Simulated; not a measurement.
# Twisted silicene bilayer, 7.34° (244 atoms): taking the cell apart, part 2 of 3

How much energy holds the two parts of twisted silicene bilayer, 7.34° (244 atoms) together, and how does it fall off with distance?

Kohn-Sham DFT, PBE+D4, PAW (set soft_2), plane waves.

So far. Step 2 (Single point at the start): The r.m.s. force at the start is 0.24 eV/Å. Step 3 (Relaxation): The relaxation was stopped at its limit after 52 steps, 29.3 eV below its start, with a largest force component of 0.50 eV/Å.

## (4) Single point at the relaxed geometry

The electronic structure is read at the final geometry, in a run of its own.

input.yaml reads:

```yaml
crystal:
  lattice:
    - [30.1476, 0.0, 0.0]
    - [-15.0738, 26.10859, 0.0]
    - [0.0, 0.0, 16.17]
  atoms:
    - { symbol: Si, position: [0.08714, 0.86551, 0.44036] }
    - { symbol: Si, position: [0.08633, 0.78665, 0.44252] }
    - { symbol: Si, position: [0.15256, 0.00826, 0.42856] }
    - { symbol: Si, position: [0.15287, 0.93643, 0.37216] }
    - { symbol: Si, position: [0.09386, 0.64956, 0.41892] }
    - { symbol: Si, position: [0.11077, 0.58438, 0.38517] }
    [... 232 atom lines left out ...]
    - { symbol: Si, position: [0.93773, 0.22892, 0.67117] }
    - { symbol: Si, position: [0.93719, 0.16071, 0.59807] }
    - { symbol: Si, position: [0.01497, 0.37656, 0.65779] }
    - { symbol: Si, position: [0.00574, 0.30014, 0.59947] }
    - { symbol: Si, position: [0.0076, 0.14936, 0.62889] }
    - { symbol: Si, position: [0.0032, 0.07426, 0.58526] }
kpoints:
  mp_grid: { grid: [3, 3, 1] }
hamiltonian:
  xc: pbe
  dispersion: d4
scf:
  occupations: { method: gaussian, width: 0.05 }
output:
  forces: true
  populations: intrinsic
  dos:
    method: { smearing: { sigma: 0.08 } }
    de: 0.1
    projected: { site_lists: { Si: [Si] } }
  eigenvalues: true
  write_density: true
  write_potential: true
  volumetric_format: npy
```

Run with:

```sh
$ dft run input.yaml --threads 11 --pin off --max-ram 102400MiB --backend cuda --events-out ev --progress --plain --runs-dir out
```

Numbers of over 12 decimals in the logs are rounded to 6 here.

What it wrote:

```text
[...]
GPU FFT provider: cuFFT
GPU libraries: cuBLAS 13.8.2, cuFFT 12.4.0, cuSOLVER 12.3.4
Crystal: 244 atoms, lattice volume = 12727.590 Å³
Basis set: ecut = 420 eV, 248707 PW (Γ), exchange–correlation on 432×432×240 points (8 copies of the dense FFT grid, shifted against one another)
Bands: 732, of which v1, the nominal top of the filled ones, is band 488 counted from 1 (487 counted from 0)
Symmetry: 1 space group operations
[...]
k-points: 5 of 9 (time reversal used)
[...]
GPU buffer pool allocated for 5598720 grid points (all kernels)
[...]
SCF iter   1: F=—  HF=-155087.431892 eV  |F-HF|=—  |Δ(HF+E_count)|=         —  Δρ=2.59e-3  dr2=5.03e0  ethr=1.77e-3  ⟨swp⟩=8.0  Hψ=21198  notcnv=0  defer=707
[...]
SCF iter  14: F=-155086.974279 eV  HF=-155086.974279 eV  |F-HF|=3.06e-8  |Δ(HF+E_count)|=   2.57e-8  Δρ=2.82e-7  dr2=4.60e-8  ethr=1.02e-11  ⟨swp⟩=36.4  Hψ=38273  notcnv=0
[...]
SCF 1 converged in 14 iterations: F = -155086.974279 eV  dr2 = 4.60e-8
[...]
WARN: The output density's exchange-correlation potential varies sharply where the density is thin. Do not read a vacuum level from v_tot or v_xc, or from such a field of the output density. On a cell that repeats whose density bears no net charge and no dipole along the vacuum's axis use v_es (v_loc + v_h of the components); [...]
SCF converged after 14 iterations
Free energy (F): -155086.974279 eV
[...]
Internal energy: -155086.919087 eV  (E = F + TS)
E sigma→0 (E₀):  -155086.946683 eV
Entropy (-TS):   -0.055192 eV (-0.226 meV/atom)
Fermi energy:    -0.429057 eV
[...]
--- Forces (eV/Å), atoms counted from 1 ---
  atom   1  Si    -0.05648837    -0.06120113    -0.00024712
  atom   2  Si     0.07414437     0.11008850     0.11010230
  atom   3  Si    -0.12048333    -0.06161279     0.02845847
  atom   4  Si     0.07630516     0.10336945    -0.02844965
  atom   5  Si    -0.00903003    -0.02908094     0.06271879
  atom   6  Si     0.06730846     0.00061572     0.04373954
  atom   7  Si     0.05553815     0.05666754    -0.07372375
  atom   8  Si     0.01688340     0.03009604    -0.03110921
  atom   9  Si     0.09125703    -0.17391555    -0.11449314
  atom  10  Si    -0.07696242     0.19546956    -0.02731769
  atom  11  Si    -0.07047270    -0.01870404     0.02538132
  atom  12  Si     0.02730961    -0.14501279     0.13496901
  atom  13  Si    -0.04379256     0.01122055     0.01103934
  atom  14  Si     0.00017777    -0.03795319    -0.03198339
[...]
atom 243  Si    -0.01642626    -0.04210558    -0.19892708
  atom 244  Si     0.10170266     0.02776474    -0.14150326
  max |Σ_I F_I| component: 9.55e-6 eV/Å
--- Band table (eV; the first three rows and the last of 5) ---
[...]
--- intrinsic populations: 244 sites ---
  site symbol       q [e]
     0     Si      3.9415
     1     Si      3.9889
     2     Si      3.9652
[...]
243     Si      3.9144
  spilling = 0.000000 (of n_electrons = 976.000000)
```

The job ended after 72 s (1 × NVIDIA H100 80GB HBM3 with 11 threads of AMD EPYC 7R13 (Zen 3), shared host; peak memory 9.3 GiB).

The program notes that it cut back its work space to fit the memory limit and the exchange-correlation potential is rough where the density is thin.

Read from the output:

| Quantity | Value |
| --- | --- |
| free energy | -155086.9743 eV |
| free energy per atom | -635.6024 eV/atom |
| SCF cycles | 14 |
| r.m.s. force component | 0.07431 eV/Å |
| longest force | 0.532 eV/Å |
| Fermi energy | -0.4291 eV |
| levels partly filled by over 2 per cent | 16 |
| potential in mid-vacuum, over the Fermi level | 4.711 eV |
| potential 4.5 Å over the upper face | 4.716 eV |
| potential 4.5 Å under the lower face | 4.707 eV |

Neighbours are counted within 2.68 Å (Si-Si), the cutoffs taken from the relaxation.

Length of the force by element and coordination:

| element | coordination | atoms | mean length of the force (eV/Å) | spread | least | most |
| --- | --- | --- | --- | --- | --- | --- |
| Si | all | 244 | 0.108 | 0.0707 | 0.0099 | 0.532 |
| Si | 3 | 148 | 0.109 | 0.0643 | 0.0152 | 0.364 |
| Si | 4 | 96 | 0.105 | 0.0794 | 0.0099 | 0.532 |

Intrinsic-atomic-orbital charges by element and coordination:

| element | coordination | atoms | mean charge (e) | spread | least | most |
| --- | --- | --- | --- | --- | --- | --- |
| Si | all | 244 | 0 | 0.0543 | -0.156 | 0.0958 |
| Si | 3 | 148 | -0.0102 | 0.0663 | -0.156 | 0.0958 |
| Si | 4 | 96 | 0.0157 | 0.0176 | -0.0456 | 0.0703 |

By region:

| region | atoms | mean length of the force (eV/Å) | net charge (e) |
| --- | --- | --- | --- |
| layer 1 | 122 | 0.105 | 0.17 |
| layer 2 | 122 | 0.11 | -0.17 |

States in the cell by windows of 1 eV, zero at the Fermi level; the larger projections on atomic orbitals stand beside the total:

| from (eV) | to (eV) | total | Si p | Si s |
| --- | --- | --- | --- | --- |
| -13 | -12 | 0.3 | 0.1 | 0.3 |
| -12 | -11 | 30.8 | 6.3 | 24.3 |
| -11 | -10 | 49.9 | 14.3 | 35.3 |
| -10 | -9 | 83.0 | 24.3 | 58.2 |
| -9 | -8 | 66.6 | 21.4 | 44.8 |
| -8 | -7 | 59.5 | 26.1 | 33.0 |
| -7 | -6 | 72.2 | 35.9 | 35.6 |
| -6 | -5 | 55.1 | 29.8 | 24.7 |
| -5 | -4 | 74.2 | 55.1 | 18.1 |
| -4 | -3 | 126.9 | 112.3 | 12.7 |
| -3 | -2 | 145.2 | 133.0 | 10.1 |
| -2 | -1 | 120.7 | 110.6 | 7.8 |
| -1 | 0 | 92.7 | 80.9 | 9.5 |
| 0 | 1 | 73.3 | 57.4 | 11.7 |
| 1 | 2 | 125.5 | 85.8 | 26.3 |

The curve was stored every 0.100 eV, coarse against its broadening of 0.08 eV, so these counts are rough.

The levels nearest the highest filled one (over half full), pooled over k-points and spins:

| level less the highest filled one (eV) | occupation |
| --- | --- |
| -0.0381 | 1.76 |
| -0.0294 | 1.65 |
| -0.0153 | 1.40 |
| -0.0125 | 1.35 |
| -0.0051 | 1.19 |
| 0 | 1.08 |
| 0.0172 | 0.696 |
| 0.0194 | 0.652 |
| 0.0265 | 0.513 |
| 0.0345 | 0.38 |
| 0.0833 | 0.024 |
| 0.0841 | 0.023 |

Planar average of the electrostatic potential energy along the normal, with the Fermi level as zero, after a running mean with a triangular window 4 Å wide at its base:

| height (Å) | potential energy (eV) |
| --- | --- |
| 0.0 | 4.71 |
| 0.4 | 4.71 |
| 0.9 | 4.70 |
| 1.3 | 4.70 |
| 1.9 | 4.69 |
| 2.3 | 4.68 |
| 2.7 | 4.64 |
| 3.2 | 4.48 |
| 3.6 | 4.18 |
| 4.2 | 3.32 |
| 4.6 | 2.17 |
| 5.0 | 0.53 |
| 5.5 | -2.07 |
| 5.9 | -3.87 |
| 6.5 | -5.46 |
| 6.9 | -5.81 |
| 7.3 | -5.59 |
| 7.8 | -5.08 |
| 8.2 | -4.99 |
| 8.8 | -5.36 |
| 9.2 | -5.66 |
| 9.6 | -5.54 |
| 10.1 | -4.34 |
| 10.5 | -2.71 |
| 11.0 | -0.12 |
| 11.5 | 1.65 |
| 11.9 | 2.99 |
| 12.4 | 4.06 |
| 12.8 | 4.45 |
| 13.3 | 4.65 |
| 13.7 | 4.70 |
| 14.1 | 4.71 |
| 14.7 | 4.72 |
| 15.1 | 4.72 |
| 15.6 | 4.71 |
| 16.0 | 4.71 |

Electrostatic potential energy in the ca plane at fractional y = 0.216, with atoms of Si within 0.2 Å of it. With pseudopotentials it is smooth inside the atoms' cores, unlike the true potential.

Values in eV, 13 rows by 16 columns, each cell a mean:
```
  4   4   4   4   4   4  -2  -5   2   1 -13  -9   4   4   4   4
  4   4   4   4   4  -2 -18 -16  -9 -20  -5   0   4   4   4   4
  4   4   4   4   3  -4 -13  -1   1   1   3   4   4   4   4   4
  4   4   4   4  -1 -13  -2   2  -5  -3   3   4   4   4   4   4
  4   4   4   4   2 -10  -9   1  -3  -1   3   4   4   4   4   4
  4   4   4   4   4   1  -2   1  -1  -5  -1   4   4   4   4   4
  4   4   4   4   4   2  -4  -1   1 -10  -8   3   4   4   4   4
  4   4   4   4   4   3   0   1  -3 -10   0   4   4   4   4   4
  4   4   4   4   4  -1 -17 -10 -15 -20  -1   4   4   4   4   4
  4   4   4   4   3 -13 -14   0  -9  -7   3   4   4   4   4   4
  4   4   4   4   4   3  -2  -3   2  -8 -12   2   4   4   4   4
  4   4   4   4   4  -2 -19 -16  -5 -21 -12   3   4   4   4   4
  4   4   4   4   4  -6 -14  -1   1  -6   0   4   4   4   4   4
```
Columns run along c (16.2 Å; values clipped at the 3rd and 97th percentile), rows up along a (30.1 Å). Atoms in or near the plane, at fractional coordinates: Si at (0.43, 0.14), Si at (0.39, 0.83), Si at (0.44, 0.91), Si at (0.38, 0.06), Si at (0.59, 0.08), Si at (0.62, 0.16), Si at (0.55, 0.30), Si at (0.58, 0.38).

Valence density in the ca plane at fractional y = 0.216, with atoms of Si within 0.2 Å of it. It is the smooth field of the valence electrons, not physical close to the nuclei.

Ten even steps from '0' (0.00 e/Å³) to '9' (0.50 e/Å³), each cell a mean:
```
00000000000000000001111000122343321000000000000
00000000000000000135545432234775576310000000000
00000000000000001368757888657875431100000000000
00000000000000125657753346776421000000000000000
00000000000000023455432112222100000000000000000
00000000000000000111100112221000000000000000000
00000000000012456653222358974200000000000000000
00000000000014566763211234542100000000000000000
00000000000001246776422245653100000000000000000
00000000000000136897422347874210000000000000000
00000000000000001233211112455432100000000000000
00000000000000001357653223577665210000000000000
00000000000000001246643111122211000000000000000
00000000000000000111111111121100000000000000000
00000000000000001356643345545531000000000000000
00000000000000012577676568987531000000000000000
00000000000001246677544664466310000000000000000
00000000000001256667532234443210000000000000000
00000000000000001111110000001100000000000000000
00000000000000000123322111245444310000000000000
00000000000000001356445533467667520000000000000
00000000000000024689975445666863100000000000000
00000000000000146535642223455542100000000000000
00000000000000001223211000011110000000000000000
```
Columns run along c (16.2 Å), rows up along a (30.1 Å). Atoms in or near the plane, at fractional coordinates: Si at (0.43, 0.14), Si at (0.39, 0.83), Si at (0.44, 0.91), Si at (0.38, 0.06), Si at (0.59, 0.08), Si at (0.62, 0.16), Si at (0.55, 0.30), Si at (0.58, 0.38).

No gap is quoted, since levels at the Fermi energy are partly filled. Intrinsic-atomic-orbital charges run from -0.16 to +0.10 e. By these charges the region 'layer 1' has given 0.17 e to 'layer 2'; where the regions aren't neutral units, this includes their ionic charge. Within 0.4 eV of the Fermi level the largest share is Si p (88 % of the projected weight). The potential stands 4.72 eV above the Fermi level over the upper face and 4.71 eV under the lower one, a reading of the work function, with no dipole correction.

## (5) The lower part alone

The lower part (layer 1) is solved alone, atoms held, in the same cell.

input.yaml reads:

```yaml
crystal:
  lattice:
    - [30.1476, 0.0, 0.0]
    - [-15.0738, 26.10859, 0.0]
    - [0.0, 0.0, 16.17]
  atoms:
    - { symbol: Si, position: [0.08714, 0.86551, 0.44036] }
    - { symbol: Si, position: [0.08633, 0.78665, 0.44252] }
    - { symbol: Si, position: [0.15256, 0.00826, 0.42856] }
    - { symbol: Si, position: [0.15287, 0.93643, 0.37216] }
    - { symbol: Si, position: [0.09386, 0.64956, 0.41892] }
    - { symbol: Si, position: [0.11077, 0.58438, 0.38517] }
    [... 110 atom lines left out ...]
    - { symbol: Si, position: [0.04238, 0.50741, 0.42287] }
    - { symbol: Si, position: [0.0544, 0.43989, 0.38645] }
    - { symbol: Si, position: [0.99464, 0.14654, 0.44437] }
    - { symbol: Si, position: [0.99564, 0.07362, 0.39095] }
    - { symbol: Si, position: [0.06081, 0.29174, 0.43156] }
    - { symbol: Si, position: [0.0634, 0.21906, 0.38295] }
kpoints:
  mp_grid: { grid: [3, 3, 1] }
hamiltonian:
  xc: pbe
  dispersion: d4
scf:
  occupations: { method: gaussian, width: 0.05 }
output:
  forces: true
  eigenvalues: true
  write_density: true
  write_potential: true
  volumetric_format: npy
```

What it wrote:

```text
[...]
GPU FFT provider: cuFFT
GPU libraries: cuBLAS 13.8.2, cuFFT 12.4.0, cuSOLVER 12.3.4
Crystal: 122 atoms, lattice volume = 12727.590 Å³
Basis set: ecut = 420 eV, 248707 PW (Γ), exchange–correlation on 432×432×240 points (8 copies of the dense FFT grid, shifted against one another)
Bands: 366, of which v1, the nominal top of the filled ones, is band 244 counted from 1 (243 counted from 0)
Symmetry: 1 space group operations
[...]
k-points: 5 of 9 (time reversal used)
[...]
GPU buffer pool allocated for 5598720 grid points (all kernels)
[...]
SCF iter   1: F=—  HF=-77501.842562 eV  |F-HF|=—  |Δ(HF+E_count)|=         —  Δρ=1.85e-3  dr2=1.40e0  ethr=1.77e-3  ⟨swp⟩=7.0  Hψ=9614  notcnv=0  defer=279
[...]
SCF iter  11: F=—  HF=-77501.719591 eV  |F-HF|=—  |Δ(HF+E_count)|=   1.45e-6  Δρ=8.06e-7  dr2=1.54e-7  ethr=1.75e-10  ⟨swp⟩=2.0  Hψ=2029  notcnv=0  defer=519
SCF iter  12: F=-77501.719591 eV  HF=-77501.719591 eV  |F-HF|=8.91e-8  |Δ(HF+E_count)|=   3.74e-7  Δρ=3.29e-7  dr2=3.03e-8  ethr=2.05e-11  ⟨swp⟩=30.2  Hψ=19169  notcnv=0
SCF 1 converged in 12 iterations: F = -77501.719591 eV  dr2 = 3.03e-8
[...]
SCF converged after 12 iterations
Free energy (F): -77501.719591 eV
[...]
Internal energy: -77501.707118 eV  (E = F + TS)
E sigma→0 (E₀):  -77501.713354 eV
Entropy (-TS):   -0.012473 eV (-0.102 meV/atom)
Fermi energy:    -2.487380 eV
[...]
Σ components = -77501.719591   (vs F -77501.719591, Δ=0.00e0)
--- Forces (eV/Å), atoms counted from 1 ---
  atom   1  Si    -0.14705527    -0.64511335    -0.37918731
  atom   2  Si     0.34242334     0.14879075    -0.70582688
  atom   3  Si    -0.10495448     0.08113071    -0.87324812
  atom   4  Si     0.31163412     0.25005855     0.93803580
[...]
atom 122  Si    -0.32540117     0.22205549     0.86704407
  max |Σ_I F_I| component: 1.18e-4 eV/Å
--- Band table (eV; the first three rows and the last of 5) ---
[...]
```

Wall time 22 s (1 × NVIDIA H100 80GB HBM3 with 11 threads); peak memory 3.5 GiB.

## (6) The upper part alone

The upper part (layer 2) is solved alone in the same way.

input.yaml, the sections that differ from step 5:

```yaml
crystal:
  lattice:
    - [30.1476, 0.0, 0.0]
    - [-15.0738, 26.10859, 0.0]
    - [0.0, 0.0, 16.17]
  atoms:
    - { symbol: Si, position: [0.14445, 0.99153, 0.6121] }
    - { symbol: Si, position: [0.13639, 0.91376, 0.56344] }
    - { symbol: Si, position: [0.1326, 0.75879, 0.62938] }
    - { symbol: Si, position: [0.122, 0.68487, 0.56068] }
    - { symbol: Si, position: [0.21418, 0.91337, 0.55861] }
    - { symbol: Si, position: [0.20424, 0.83009, 0.5682] }
    [... 110 atom lines left out ...]
    - { symbol: Si, position: [0.93773, 0.22892, 0.67117] }
    - { symbol: Si, position: [0.93719, 0.16071, 0.59807] }
    - { symbol: Si, position: [0.01497, 0.37656, 0.65779] }
    - { symbol: Si, position: [0.00574, 0.30014, 0.59947] }
    - { symbol: Si, position: [0.0076, 0.14936, 0.62889] }
    - { symbol: Si, position: [0.0032, 0.07426, 0.58526] }
# kpoints, hamiltonian, scf, output: as in step 5
```

What it wrote:

```text
[...]
GPU FFT provider: cuFFT
GPU libraries: cuBLAS 13.8.2, cuFFT 12.4.0, cuSOLVER 12.3.4
Crystal: 122 atoms, lattice volume = 12727.590 Å³
Basis set: ecut = 420 eV, 248707 PW (Γ), exchange–correlation on 432×432×240 points (8 copies of the dense FFT grid, shifted against one another)
Bands: 366, of which v1, the nominal top of the filled ones, is band 244 counted from 1 (243 counted from 0)
Symmetry: 1 space group operations
[...]
k-points: 5 of 9 (time reversal used)
[...]
GPU buffer pool allocated for 5598720 grid points (all kernels)
[...]
SCF iter   1: F=—  HF=-77500.401724 eV  |F-HF|=—  |Δ(HF+E_count)|=         —  Δρ=1.95e-3  dr2=1.36e0  ethr=1.77e-3  ⟨swp⟩=7.0  Hψ=9611  notcnv=0  defer=270
[...]
SCF iter  10: F=—  HF=-77500.264347 eV  |F-HF|=—  |Δ(HF+E_count)|=   1.85e-6  Δρ=8.47e-7  dr2=2.71e-7  ethr=1.83e-10  ⟨swp⟩=2.0  Hψ=2425  notcnv=0  defer=523
SCF iter  11: F=-77500.264348 eV  HF=-77500.264348 eV  |F-HF|=1.47e-7  |Δ(HF+E_count)|=   3.23e-7  Δρ=3.86e-7  dr2=2.62e-8  ethr=2.05e-11  ⟨swp⟩=30.0  Hψ=19067  notcnv=0
SCF 1 converged in 11 iterations: F = -77500.264348 eV  dr2 = 2.62e-8
[...]
SCF converged after 11 iterations
Free energy (F): -77500.264348 eV
[...]
Internal energy: -77500.251551 eV  (E = F + TS)
E sigma→0 (E₀):  -77500.257950 eV
Entropy (-TS):   -0.012796 eV (-0.105 meV/atom)
Fermi energy:    -2.467157 eV
[...]
Σ components = -77500.264348   (vs F -77500.264348, Δ=0.00e0)
--- Forces (eV/Å), atoms counted from 1 ---
  atom   1  Si    -0.04485899     0.06422556    -0.64163142
  atom   2  Si     0.38810955     0.37290350     0.49462844
  atom   3  Si    -0.32932242     0.21156653    -1.14552221
  atom   4  Si    -0.00018671     0.01767422     0.88599376
[...]
atom 122  Si     0.13250345    -0.03475923     0.56211300
  max |Σ_I F_I| component: 6.02e-5 eV/Å
--- Band table (eV; the first three rows and the last of 5) ---
[...]
```

Elapsed: 21 s, on 1 × NVIDIA H100 80GB HBM3 with 11 threads; peak memory 3.5 GiB; 50 s of CPU time.

The whole (-155086.974 eV) less the lower (-77501.720 eV) and the upper part (-77500.264 eV) leaves -84.990 eV.

(Continued in part 3 of 3.)

[Logs are printed without paths, hosts, clocks, repeated set-up lines and the standing remarks that a program may print on its own settings, such as how far it seeks lower states.]

[Hosts, paths, dates, database ids (printed as entryN), source tags and the programs' standing remarks are cut or masked in the printed files.]
